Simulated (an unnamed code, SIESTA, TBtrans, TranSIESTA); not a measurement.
# Plane waves against a PBE, DZP reference: atomic chains with a guest or a stretched bond

How far does the transmission at the Fermi level move between the reference level (PBE, DZP, open boundaries) and plane waves?

How it was computed: SIESTA 5.4.2 with TranSIESTA and TBtrans: numerical atomic orbitals, PseudoDojo norm-conserving files converted to PSML, energy shift 0.01 Ry unless named, half-infinite leads by self-energies, 300 K. The conductance is the thermal mean of T(E) in units of G0 = 2e²/h for one cell. Reference: PBE, DZP, open boundaries. Compared level: unnamed code, PBE, the program's default PAW files, a periodic cell with 0.05 eV smearing, transmission by layers; T at the Fermi level is compared on both sides. Both levels of a row ran on one geometry, relaxed or as built as listed.

The runs side by side:

```tsv
row	junction	relaxed	channels of the lead, reference	T(E_F), reference	T(E_F), plane waves	ratio	r.m.s. difference of T(E), ±0.6 eV	core-min, plane waves
1	Os chain with two N atoms in line	yes	6.00	1.94	1.97	1.01	0.025	4.4
2	CO in line between two C chains	yes	2.00	1.19	1.19	0.999	0.0083	1.5
3	BN in line between two Sn chains	yes	3.00	1.17	1.24	1.06	0.12	6.3
4	C3 chain between two Ga chains	yes	3.00	1.05	1.11	1.05	0.059	5.4
5	Ru chain with one bond drawn out by 1.4 Å	no	6.00	0.992	1.20	1.21	0.13	4.4
6	2 Ag atoms in an Au chain	yes	1.00	0.986	0.976	0.990	0.086	3.8
7	Ag chain with one bond drawn out by 0.8 Å	no	1.00	0.824	0.840	1.02	0.027	3.8
8	H2 in line between two Li chains	yes	1.00	0.493	0.578	1.17	0.13	2.2
9	Li chain with one B atom in line	no	1.00	0.169	0.225	1.33	0.16	3.4
10	Al chain with an O atom bridging one bond	yes	2.00	0.00957	3.29e−4	0.0344	0.033	5.2
```

**Answer.** 6 of the 10 junctions come within 10 % of PBE with DZP, and 9 within a factor of 2. The geometric mean of the ratios, exp of the mean of their logarithms, is exp(−0.260) = 0.771; ratios over 1.02: 5, under 0.98: 1; without the row that departs most the mean is 1.09. The largest departure in the logarithm is row 10 (Al chain with an O atom bridging one bond), a ratio of 0.0344.

**Limits.** DZP is a reference here, not the truth: the basis is incomplete, most of all across vacuum, semilocal functionals misplace levels, and spin-orbit coupling is left out. No row is spin-polarised, though low-coordinated Os and Ru can carry moments. Lone O2, N, B, C or O guests can be open-shell. The plane-wave cell's end layers step by over 25 meV against a bulk lead, the program's own warning bound, in row 1 (26 meV), 2 (25 meV), 3 (69 meV), 4 (43 meV), 5 (32 meV), 10 (32 meV). Times come from shared hosts. Of the 420 sessions of this class, the number left out whole is 136, for an early edition of the runs, faulty files, no convergence, a gapped lead or one at a band edge, G over 15 % from T(E_F), a Fermi level near vacuum, forces over 9 eV/Å or a relaxation far from its end, over 0.1 electron out of balance, couplings past the next layer or a poor join to the electrodes, a rerun that disagreed, or no guest. 63 sessions, partly the same, have records that are kept apart from joined tables.

Measured cost of this study's runs, whether or not they are used above (PBE), on shared hosts:

| program | run | formula | atoms | k-mesh | cutoff | basis | transverse mesh | hardware | runs | wall time |
| --- | --- | --- | --- | --- | --- | --- | --- | --- | --- | --- |
| unnamed code | SCF and transmission | Os6N | 14 | 1×1×3 | 420 eV | – | – | 4 threads of Arm Neoverse N1 | 1 | 1.8 min |
| unnamed code | SCF and transmission | C17O; Li5H | 12 to 18 | 1×1×3 | 420 eV | – | – | 2 threads of Intel Xeon Platinum 8375C at 2.90GHz (Ice Lake) | 2 | 46 to 67 s each |
| unnamed code | SCF and transmission | Sn10BN | 12 | 1×1×3 | 420 eV | – | – | 4 threads of Arm Neoverse V1 | 1 | 94 s |
| unnamed code | SCF and transmission | Ga10C3; Al12O | 13 | 1×1×3 | 420 eV | – | – | 2 threads of Arm Neoverse V1 | 2 | 2.6 to 2.7 min each |
| unnamed code | SCF and transmission | Ru; Li10B | 11 to 12 | 1×1×3 | 420 eV | – | – | 2 threads of Arm Neoverse V2 | 2 | 1.7 to 2.2 min each |
| unnamed code | SCF and transmission | AgAu5 | 12 | 1×1×3 | 420 eV | – | – | 4 threads of Arm Neoverse V2 | 1 | 56 s |
| unnamed code | SCF and transmission | Ag | 10 | 1×1×3 | 420 eV | – | – | 1 thread of Intel Xeon at 2.70GHz | 1 | 3.8 min |

Each time is that of one step. Some steps read the files of earlier runs, which need not all be listed here.

[Logs are printed without paths, hosts, clocks, repeated set-up lines and the standing remarks that a program may print on its own settings, such as how far it seeks lower states.]
